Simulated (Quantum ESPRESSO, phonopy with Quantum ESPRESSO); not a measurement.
# Grüneisen parameters and expansion of CdF2 (Fm-3m), part 6 of 8

Which modes of CdF2 drive its thermal expansion?

Quantum ESPRESSO 7.5; DFT PBE, scalar-relativistic, plane waves, SSSP efficiency pseudopotentials.

So far. Step 5 (Born charges and dielectric tensor): The Born charges sum to zero within 0.0086 e; the rest is removed before use. Acoustic frequencies in this log differ from zero by the error of the sum rule, which ph.x does not impose. Step 6 (Forces on a displaced cell): At this level the gap is 2.88 eV on the k-mesh of the self-consistent run, which can miss the band edges.

**8. Lattice dynamics at this volume, V/V0 1**

This step: DFT PBE, scalar-relativistic, plane waves, SSSP efficiency pseudopotentials (phonopy with Quantum ESPRESSO 4.10.0 / 7.5).

The job ended after 5.6 min (8 threads of Arm Neoverse V2, shared host; 38 min of CPU time).

This step gave:

* point group: m-3m
* highest frequency: 378.8 cm⁻¹
* Debye temperature from the second moment: 419 K
* lowest frequency on the path: 0 cm⁻¹
* zero-point energy: 0.1140 eV/cell

Phonopy, LO-TO term from ph.x's tensors. Phonon branches along the path, in cm⁻¹:

| point | branch 1 | branch 2 | branch 3 | branch 4 | branch 5 | branch 6 | branch 7 | branch 8 | branch 9 |
| --- | --- | --- | --- | --- | --- | --- | --- | --- | --- |
| Γ | 0 | 0 | 0 | 198 | 198 | 286 | 286 | 286 | 359 |
| halfway | 57 | 57 | 134 | 167 | 167 | 212 | 312 | 312 | 369 |
| X | 68 | 100 | 100 | 116 | 116 | 182 | 329 | 329 | 379 |
| halfway | 70 | 99 | 109 | 128 | 138 | 177 | 324 | 328 | 376 |
| U | 85 | 97 | 129 | 157 | 157 | 186 | 310 | 325 | 367 |
| jump to K | 85 | 97 | 129 | 157 | 157 | 186 | 310 | 325 | 367 |
| halfway | 70 | 73 | 128 | 163 | 237 | 250 | 274 | 308 | 347 |
| Γ | 0 | 0 | 0 | 198 | 198 | 286 | 286 | 286 | 359 |
| halfway | 59 | 59 | 112 | 208 | 208 | 279 | 279 | 285 | 344 |
| L | 81 | 81 | 164 | 234 | 234 | 260 | 260 | 282 | 327 |
| halfway | 91 | 114 | 142 | 161 | 180 | 259 | 259 | 325 | 349 |
| W | 66 | 107 | 131 | 142 | 142 | 253 | 253 | 346 | 363 |
| halfway | 66 | 103 | 113 | 124 | 164 | 177 | 310 | 335 | 373 |
| X | 68 | 100 | 100 | 116 | 116 | 182 | 329 | 329 | 379 |

The phonon branches as a text plot (rows in cm⁻¹):

```
    371 |    **************                                ******
    355 |****              ***  ************          *****
    339 |                     **            ****    ** ********
    324 |       **************                  ****  *       ***
    308 |    ***         **   ***                   **       *
    292 |****              *     **************   **        *
    276 | *                 **  ******     *******         *
    260 |  **                 ** **             ***********
    245 |    *              **  *
    229 |                     **               *****       *
    213 |     **           ***   ****       ***     *       *
    197 |**                          *******        **
    182 |  ***     *********     ****                **      ****
    166 |     *****      *      *               ***** **     *
    150 |       **      ********               *     ******** *
    134 |     **  *    ** ****  *            **         *****  *
    118 |          **** **                  *         **     ****
    103 |    *       *********   **                  * **********
     87 |         ***    *******           *    ******* *
     71 |  **   **   ****       *  **        ***         ********
     55 |     **                 **      ** *
     39 | *  *                     ***   ***
     24 |  **                        *  *
      8 |**                           **
         Γ           X  U|K            Γ         L        W     X
```

Harmonic. Thermo, by row:

| T (K) | F_vib (meV/atom) | S (J/mol-atom/K) | C_V (J/mol-atom/K) |
| --- | --- | --- | --- |
| 0 | 37.99 | 0 | 0 |
| 50 | 37.59 | 2.684 | 5.736 |
| 100 | 34.55 | 9.181 | 13.39 |
| 150 | 28.11 | 15.56 | 17.96 |
| 200 | 18.57 | 21.11 | 20.45 |
| 250 | 6.37 | 25.84 | 21.87 |
| 300 | -8.1 | 29.91 | 22.72 |
| 350 | -24.54 | 33.45 | 23.27 |
| 400 | -42.7 | 36.59 | 23.64 |
| 450 | -62.4 | 39.39 | 23.9 |
| 500 | -83.48 | 41.92 | 24.09 |
| 550 | -105.8 | 44.22 | 24.24 |
| 600 | -129.3 | 46.33 | 24.35 |
| 650 | -153.8 | 48.29 | 24.43 |
| 700 | -179.3 | 50.1 | 24.5 |
| 750 | -205.7 | 51.79 | 24.56 |
| 800 | -232.9 | 53.38 | 24.6 |
| 850 | -261 | 54.87 | 24.64 |
| 900 | -289.8 | 56.28 | 24.67 |
| 950 | -319.3 | 57.62 | 24.7 |
| 1000 | -349.5 | 58.88 | 24.72 |

Phonopy on the run's constants, 17x17x17 mesh, Gaussian sigma 2.9 cm⁻¹. Modes against wavenumber; read off at these points; values in 1/cm⁻¹/cell:

| wavenumber (cm⁻¹) | Cd | F |
| --- | --- | --- |
| -10.0 | 0 | 0 |
| 0.0 | 5.9e-5 | 2.0e-5 |
| 10.0 | 1.7e-4 | 5.6e-5 |
| 20.0 | 5.9e-4 | 1.9e-4 |
| 30.0 | 0.00204 | 6.4e-4 |
| 40.0 | 0.00379 | 0.00109 |
| 50.0 | 0.00599 | 0.00156 |
| 60.0 | 0.00936 | 0.00221 |
| 70.0 | 0.0162 | 0.00798 |
| 80.0 | 0.0327 | 0.0111 |
| 90.0 | 0.0434 | 0.00998 |
| 100.0 | 0.0340 | 0.0122 |
| 110.0 | 0.0146 | 0.00597 |
| 120.0 | 0.0117 | 0.00769 |
| 130.0 | 0.0157 | 0.0141 |
| 140.0 | 0.0165 | 0.0166 |
| 150.0 | 0.0298 | 0.0187 |
| 157.6 | 0.0353 | 0.0162 |
| 160.0 | 0.0334 | 0.0188 |
| 170.0 | 0.00821 | 0.0177 |
| 180.0 | 0.00625 | 0.0201 |
| 190.0 | 0.00263 | 0.0218 |
| 200.0 | 0.00198 | 0.0188 |
| 210.0 | 0.00151 | 0.0208 |
| 220.0 | 9.5e-4 | 0.0179 |
| 230.0 | 8.0e-4 | 0.0190 |
| 240.0 | 5.2e-4 | 0.0123 |
| 250.0 | 7.0e-4 | 0.0171 |
| 260.0 | 7.6e-4 | 0.0214 |
| 270.0 | 5.6e-4 | 0.0191 |
| 280.0 | 5.2e-4 | 0.0224 |
| 290.0 | 5.3e-4 | 0.0295 |
| 300.0 | 5.0e-4 | 0.0299 |
| 310.0 | 4.7e-4 | 0.0311 |
| 320.0 | 4.1e-4 | 0.0331 |
| 330.0 | 3.9e-4 | 0.0304 |
| 340.0 | 7.6e-4 | 0.0220 |
| 350.0 | 0.00208 | 0.0289 |
| 356.2 | 0.00219 | 0.0311 |
| 360.0 | 0.00173 | 0.0301 |
| 370.0 | 4.8e-4 | 0.0172 |
| 380.0 | 2.5e-5 | 0.00285 |
| 390.0 | 0 | 0 |

No LO-TO term. Modes at Γ, with each element's share of the kinetic energy:

| mode | frequency (cm⁻¹) | symmetry | Cd % | F % |
| --- | --- | --- | --- | --- |
| 1 | 0.0 | T1u | 75 | 25 |
| 2 | 0.0 | T1u | 75 | 25 |
| 3 | 0.0 | T1u | 75 | 25 |
| 4 | 197.5 | T1u | 25 | 75 |
| 5 | 197.5 | T1u | 25 | 75 |
| 6 | 197.5 | T1u | 25 | 75 |
| 7 | 285.5 | T2g | 0 | 100 |
| 8 | 285.5 | T2g | 0 | 100 |
| 9 | 285.5 | T2g | 0 | 100 |

Displacements in mode 5 (197.5 cm⁻¹), the largest set to 1:
```
Cd1  0.00  0.28 -0.34
F2   0.00 -0.82  1.00
F3   0.00 -0.82  1.00
```

Displacements in mode 8 (285.5 cm⁻¹), the largest set to 1:
```
Cd1  0.00  0.00  0.00
F2   0.29 -0.49  1.00
F3  -0.29  0.49 -1.00
```

No mode is imaginary beyond numerical noise along the path.

The time given is that of the 2 pw.x runs on displaced cells behind this step.

**9. Ground state at this cell, V/V0 1.015**

A tight ground state at this cell gives the energy of this member; its pressure is the stress at this cutoff, which can carry an offset from the finite basis.

This step: DFT PBE, scalar-relativistic, plane waves, SSSP efficiency pseudopotentials (Quantum ESPRESSO 7.5).

System of this step: CdF2. The structure is cubic, space group Fm-3m (No. 225). Conventional cell: a = 5.513 Å, b = 5.513 Å, c = 5.513 Å, α = 90.00°, β = 90.00°, γ = 90.00°. Nearest to Cd lie 8 F at 2.39 Å. Nearest to F lie 4 Cd at 2.39 Å. Farther neighbours and most contacts between anions are not listed.

scf.in reads:

```
&CONTROL
  calculation = 'scf'
  prefix      = 'x'
  outdir      = './tmp'
  pseudo_dir  = './pseudo'
  tprnfor     = .true.
  tstress     = .true.
/
&SYSTEM
  ibrav       = 0
  nat         = 3
  ntyp        = 2
  ecutwfc     = 60.0
  ecutrho     = 480.0
  occupations = 'fixed'
  nbnd        = 15
/
&ELECTRONS
  conv_thr         = 1.0d-12
  mixing_beta      = 0.7
  electron_maxstep = 100
/
ATOMIC_SPECIES
 Cd    112.4140  Cd.upf
 F      18.9984  F.upf
CELL_PARAMETERS angstrom
     0.000000000    2.756271714    2.756271714
     2.756271714    0.000000000    2.756271714
     2.756271714    2.756271714    0.000000000
ATOMIC_POSITIONS crystal
 Cd     0.000000000   0.000000000   0.000000000
 F      0.250000000   0.250000000   0.250000000
 F      0.750000000   0.750000000   0.750000000
K_POINTS automatic
 8 8 8 0 0 0
```

Started as:

```sh
$ OMP_NUM_THREADS=1 mpirun -n 8 pw.x -nk 8 -in scf.in > scf.out
```

The log of the run:

```text
[banner, memory and clock lines left out]
Program PWSCF v.7.5

     file Cd.upf: wavefunction(s)  4D renormalized
     Message from routine setup:
     using ibrav=0 with symmetry is DISCOURAGED, use correct ibrav instead

     G-vector sticks info

     bravais-lattice index     =            0
     lattice parameter (alat)  =       7.3661  a.u.
     unit-cell volume          =     282.6134 (a.u.)^3
     number of atoms/cell      =            3
     number of atomic types    =            2
[...]
atom    3 type  2   force =     0.00000000    0.00000000   -0.00000000

     Total force =     0.000000     Total SCF correction =     0.000000

     Computing stress (Cartesian axis) and pressure

          total   stress  (Ry/bohr**3)                   (kbar)     P=      -12.53
  -0.00008517   0.00000000   0.00000000          -12.53        0.00        0.00
   0.00000000  -0.00008517  -0.00000000            0.00      -12.53       -0.00
  -0.00000000  -0.00000000  -0.00008517           -0.00       -0.00      -12.53

     XML data file, charge density, pseudopotentials, collected wavefunctions
[key lines of the parts left out:]
!    total energy              =    -219.64365924 Ry
convergence has been achieved in  12 iterations
```

It took 5.5 s on 8 MPI ranks; 42 s of CPU time.

At this level the gap is 2.81 eV on the k-mesh of the self-consistent run, which can miss the band edges.

**10. Born charges and dielectric tensor**

In a polar crystal the Born charges and ε∞ give the long-range dipole term that a finite supercell misses. They are those of this k-mesh and were not tested on a denser one; where the gap is small they converge slowly, and the LO modes with them.

ph.in reads:

```
phonons
&INPUTPH
  prefix = 'x'
  outdir = './tmp'
  fildyn = 'x.dyn'
  tr2_ph = 1.0d-18
  epsil  = .true.
/
0.000000000 0.000000000 0.000000000
```

scf.in is that of step 9.

Started as:

```sh
$ OMP_NUM_THREADS=1 mpirun -n 8 ph.x -nk 8 -in ph.in > ph.out
```

The log of the run:

```text
[banner, memory and clock lines left out]
Program PHONON v.7.5

     ./tmp/x.save/

     file Cd.upf: wavefunction(s)  4D renormalized

     IMPORTANT: XC functional enforced from input :
     Exchange-correlation= PBE
                           (   1   4   3   4   0   0   0)
     Any further DFT definition will be discarded
     Please, verify this is what you really want

     G-vector sticks info

     Reading collected, re-writing distributed wavefunctions in ./tmp/

     Number and degeneracy of irreps per q-point
[...]
freq (    1) =      -0.041730 [THz] =      -1.391947 [cm-1]
     freq (    2) =      -0.041730 [THz] =      -1.391947 [cm-1]
     freq (    3) =      -0.041730 [THz] =      -1.391947 [cm-1]
[...]
freq (    8) =       8.326128 [THz] =     277.729724 [cm-1]
     freq (    9) =       8.326128 [THz] =     277.729724 [cm-1]
 **************************************************************************

     Mode symmetry, O_h (m-3m)  point group:

     freq (   1-   3) =         -1.4  [cm-1]   --> T_1u G_15  G_4- I
     freq (   4-   6) =        187.8  [cm-1]   --> T_1u G_15  G_4- I
     freq (   7-   9) =        277.7  [cm-1]   --> T_2g G_25' G_5+ R
```

It took 2 min on 8 MPI ranks; 16 min of CPU time.

The Born charges sum to zero within 0.0086 e; the rest is removed before use. Acoustic frequencies in this log differ from zero by the error of the sum rule, which ph.x does not impose.

**11. A displaced supercell**

One atom (for the harmonic constants) or a pair of atoms (for the cubic ones) is moved by a few hundredths of an ångström; the forces on all atoms give a column of force constants. The threshold is tight because the forces are small.

System of this step: CdF2. It takes space group Imm2 (No. 44, orthorhombic). The conventional cell has a = 7.796 Å, b = 11.025 Å, c = 7.796 Å, α = 90.00°, β = 90.00°, γ = 90.00°. Cd has 8 F at 2.37 to 2.40 Å nearest. Nearest to Cd lie 8 F at 2.39 Å. Cd has 8 F at 2.39 Å nearest. Nearest to F lie 4 Cd at 2.37 to 2.39 Å. Farther neighbours and most contacts between anions are not listed.

disp-00001.in reads:

```
&CONTROL
  calculation = 'scf'
  prefix      = 'x'
  outdir      = './tmp'
  pseudo_dir  = './pseudo'
  tprnfor     = .true.
  disk_io     = 'none'
/
&SYSTEM
  ibrav       = 0
  nat         = 24
  ntyp        = 2
  ecutwfc     = 60.0
  ecutrho     = 480.0
  occupations = 'fixed'
  nbnd        = 106
/
&ELECTRONS
  conv_thr         = 1.0d-11
  mixing_beta      = 0.7
  electron_maxstep = 100
/
ATOMIC_SPECIES
 Cd    112.4140  Cd.upf
 F      18.9984  F.upf
CELL_PARAMETERS angstrom
     0.000000000    5.512543428    5.512543428
     5.512543428    0.000000000    5.512543428
     5.512543428    5.512543428    0.000000000
ATOMIC_POSITIONS crystal
 Cd     0.002565447   0.000000000   0.000000000
 Cd     0.500000000   0.000000000   0.000000000
 Cd     0.000000000   0.500000000   0.000000000
 Cd     0.500000000   0.500000000   0.000000000
 Cd     0.000000000   0.000000000   0.500000000
 Cd     0.500000000   0.000000000   0.500000000
 Cd     0.000000000   0.500000000   0.500000000
 Cd     0.500000000   0.500000000   0.500000000
 F      0.125000000   0.125000000   0.125000000
 F      0.625000000   0.125000000   0.125000000
 F      0.125000000   0.625000000   0.125000000
 F      0.625000000   0.625000000   0.125000000
 F      0.125000000   0.125000000   0.625000000
 F      0.625000000   0.125000000   0.625000000
 F      0.125000000   0.625000000   0.625000000
 F      0.625000000   0.625000000   0.625000000
 F      0.375000000   0.375000000   0.375000000
 F      0.875000000   0.375000000   0.375000000
 F      0.375000000   0.875000000   0.375000000
 F      0.875000000   0.875000000   0.375000000
 F      0.375000000   0.375000000   0.875000000
 F      0.875000000   0.375000000   0.875000000
 F      0.375000000   0.875000000   0.875000000
 F      0.875000000   0.875000000   0.875000000
K_POINTS automatic
 3 3 3 0 0 0
```

Started as:

```sh
$ OMP_NUM_THREADS=1 mpirun -n 4 pw.x -nk 4 -in disp-00001.in > disp-00001.out
```

The log of the run:

```text
[banner, memory and clock lines left out]
Program PWSCF v.7.5

     file Cd.upf: wavefunction(s)  4D renormalized
     Message from routine setup:
     using ibrav=0 with symmetry is DISCOURAGED, use correct ibrav instead

     G-vector sticks info

     bravais-lattice index     =            0
     lattice parameter (alat)  =      14.7321  a.u.
     unit-cell volume          =    2260.9068 (a.u.)^3
     number of atoms/cell      =           24
     number of atomic types    =            2
[...]
atom    1 type  1   force =     0.00000000   -0.00354074   -0.00354074
     atom    2 type  1   force =    -0.00000000    0.00134715    0.00134715
     atom    3 type  1   force =     0.00069345   -0.00054921    0.00065366
[...]
atom   23 type  2   force =    -0.00024437    0.00047203    0.00047203
     atom   24 type  2   force =     0.00016294    0.00039510    0.00039510

     Total force =     0.005999     Total SCF correction =     0.000004
     Message from routine punch:
     Nothing written, as per user request (disk_io='none')
[key lines of the parts left out:]
!    total energy              =   -1757.14916356 Ry
convergence has been achieved in  15 iterations
```

The job ended after 3.9 min (4 MPI ranks).

**12. Lattice dynamics at this volume, V/V0 1.015**

This step: DFT PBE, scalar-relativistic, plane waves, SSSP efficiency pseudopotentials (phonopy with Quantum ESPRESSO 4.10.0 / 7.5).

Wall time 5.3 min (8 threads).

Phonopy, LO-TO term from ph.x's tensors. The phonon branches at the labelled points (cm⁻¹):

| point | branch 1 | branch 2 | branch 3 | branch 4 | branch 5 | branch 6 | branch 7 | branch 8 | branch 9 |
| --- | --- | --- | --- | --- | --- | --- | --- | --- | --- |
| Γ | 0 | 0 | 0 | 188 | 188 | 278 | 278 | 278 | 352 |
| halfway | 55 | 55 | 131 | 158 | 158 | 205 | 304 | 304 | 362 |
| X | 51 | 97 | 97 | 105 | 105 | 179 | 321 | 321 | 371 |
| halfway | 53 | 96 | 106 | 118 | 129 | 173 | 316 | 320 | 368 |
| U | 72 | 94 | 125 | 149 | 154 | 176 | 301 | 317 | 359 |
| jump to K | 72 | 94 | 125 | 149 | 154 | 176 | 301 | 317 | 359 |
| halfway | 67 | 72 | 124 | 154 | 228 | 243 | 265 | 301 | 340 |
| Γ | 0 | 0 | 0 | 188 | 188 | 278 | 278 | 278 | 352 |
| halfway | 58 | 58 | 108 | 199 | 199 | 271 | 271 | 278 | 337 |
| L | 80 | 80 | 158 | 226 | 226 | 251 | 251 | 276 | 320 |
| halfway | 89 | 112 | 133 | 156 | 172 | 251 | 251 | 318 | 342 |
| W | 47 | 103 | 121 | 140 | 140 | 245 | 245 | 338 | 355 |
| halfway | 48 | 100 | 110 | 114 | 159 | 170 | 302 | 327 | 365 |
| X | 51 | 97 | 97 | 105 | 105 | 179 | 321 | 321 | 371 |

The phonon branches as a text plot (rows in cm⁻¹):

```
    363 |    **************                                ******
    348 |****              ***   ***********          *****
    333 |                     ***           ***     ** *******
    317 |       **************                 *****  *       ***
    302 |    ***         **   ***                    *       *
    286 | ***              *     *****     **     ***
    271 |**                 **  ******************          *
    255 |  **                 ** **            *********   *
    240 |    *              *****                       ***
    224 |                     ***               ****       *
    209 |     **           *     **          ***  ***       *
    193 |**                 **     **********       **
    178 |  **      ****** **       ***               **       ***
    162 |    ******      *       **             ***** *      *
    147 |       **       ********              *     * ****** *
    131 |     **  *    ** *******            **       * ** **
    116 |         *** ****                            **  *******
    101 |    *       ****** **   **         *        * **********
     85 |         ***      *****           *    *********
     70 |  **   ** **    **     *  **        ***
     54 |     **     ****        **      ** *            ********
     39 | *  *                     ***   ***
     23 |  **                        *  *
      8 |**                          ***
         Γ           X  U|K            Γ         L        W     X
```

No mode is imaginary beyond numerical noise along the path. The highest zone-centre mode (no LO–TO term) moved by -2.7 % for a volume change of +1.5 %.

The time given is that of the 2 pw.x runs on displaced cells behind this step.

**13. Ground state at this cell, V/V0 0.985**

A tight ground state at this cell gives the energy of this member; its pressure is the stress at this cutoff, which can carry an offset from the finite basis.

This step: DFT PBE, scalar-relativistic, plane waves, SSSP efficiency pseudopotentials (Quantum ESPRESSO 7.5).

System of this step: CdF2. It takes space group Fm-3m (No. 225, cubic). The conventional cell has a = 5.458 Å, b = 5.458 Å, c = 5.458 Å, α = 90.00°, β = 90.00°, γ = 90.00°. Cd has 8 F at 2.36 Å nearest. Nearest to F lie 4 Cd at 2.36 Å. Farther neighbours and most contacts between anions are not listed.

Changes to scf.in since step 10:

```diff
@@ -26,5 +26,5 @@
 CELL_PARAMETERS angstrom
-     0.000000000    2.756271714    2.756271714
-     2.756271714    0.000000000    2.756271714
-     2.756271714    2.756271714    0.000000000
+     0.000000000    2.728844305    2.728844305
+     2.728844305    0.000000000    2.728844305
+     2.728844305    2.728844305    0.000000000
 ATOMIC_POSITIONS crystal
```

Started as:

```sh
$ OMP_NUM_THREADS=1 mpirun -n 8 pw.x -nk 8 -in scf.in > scf.out
```

The log of the run:

```text
[banner, memory and clock lines left out]
Program PWSCF v.7.5

     file Cd.upf: wavefunction(s)  4D renormalized
     Message from routine setup:
     using ibrav=0 with symmetry is DISCOURAGED, use correct ibrav instead

     G-vector sticks info

     bravais-lattice index     =            0
     lattice parameter (alat)  =       7.2928  a.u.
     unit-cell volume          =     274.2603 (a.u.)^3
     number of atoms/cell      =            3
     number of atomic types    =            2
[...]
atom    3 type  2   force =     0.00000000    0.00000000   -0.00000000

     Total force =     0.000000     Total SCF correction =     0.000000

     Computing stress (Cartesian axis) and pressure

          total   stress  (Ry/bohr**3)                   (kbar)     P=       15.86
   0.00010782   0.00000000   0.00000000           15.86        0.00        0.00
   0.00000000   0.00010782  -0.00000000            0.00       15.86       -0.00
   0.00000000  -0.00000000   0.00010782            0.00       -0.00       15.86

     XML data file, charge density, pseudopotentials, collected wavefunctions
[key lines of the parts left out:]
!    total energy              =    -219.64354972 Ry
convergence has been achieved in  13 iterations
```

Wall time 5.7 s (8 MPI ranks).

The run ends at a pressure of 1.59 GPa.

(Continued in part 7 of 8.)

[Logs are printed without paths, hosts, clocks, repeated set-up lines and the standing remarks that a program may print on its own settings, such as how far it seeks lower states.]

[Hosts, paths, dates, database ids (printed as entryN), source tags and the programs' standing remarks are cut or masked in the printed files.]

[A step with changed settings may run another functional than the one named; its input shows which.]

[Of the runs on displaced cells, only some may be shown.]
